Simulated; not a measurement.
```
Work function of Fe(111): what the settings cost and change
1.0
     4.05879    0.00000    0.00000
     2.02940    3.51502    0.00000
     0.00000    0.00000   26.28498
Fe
11
Direct
  0.66667 0.66667 0.34240
  0.00000 0.00000 0.37392
  0.33333 0.33333 0.40544
  0.66667 0.66667 0.43696
  0.00000 0.00000 0.46848
  0.33333 0.33333 0.50000
  0.66667 0.66667 0.53152
  0.00000 0.00000 0.56304
  0.33333 0.33333 0.59456
  0.66667 0.66667 0.62608
  0.00000 0.00000 0.65760
# method: plane-wave DFT, PBE, built-in PAW
# program: unnamed code
# settings of one run: metal Fe, face 111, setting cutoff 200 eV, starting moments 2.5 2.5 2.5 2.5 2.5 2.5 2.5 2.5 2.5 2.5 2.5 μB
# cost: 13 runs, 55 min in all on 4 threads of Arm Neoverse N1, shared host (the runs of this entry)
# notes: The program’s warnings: cutoff below recommended, vacuum density over bound and xc potential rough in thin density. Against the finest mesh, 18 points along a, the coarser ones are off by +0.01 (2), +0.06 (4) and -0.00 (8) eV. The program marks the value as in doubt in “cutoff 200 eV”. The ladder’s slabs use the tabulated experimental lattice constant (two decimals; a low-temperature value for the alkali metals). This open face is not relaxed here, and relaxation moves such faces by up to a few tenths of an eV.
# work function, cutoff 200 eV: 4.616 eV
# work function, cutoff 420 eV: 3.871 eV
# work function, cutoff 600 eV: 3.871 eV
# work function, methfessel_paxton smearing 0.2 eV: 3.845 eV
```

[Logs are printed without paths, hosts, clocks, repeated set-up lines and the standing remarks that a program may print on its own settings, such as how far it seeks lower states.]

[Hosts, paths, dates, database ids (printed as entryN), source tags and the programs' standing remarks are cut or masked in the printed files.]

[Maps of the electrostatic potential energy from the program leave out the sawtooth potential of an applied field or a dipole correction, so their vacuum need not be flat; planar profiles and work functions include it.]
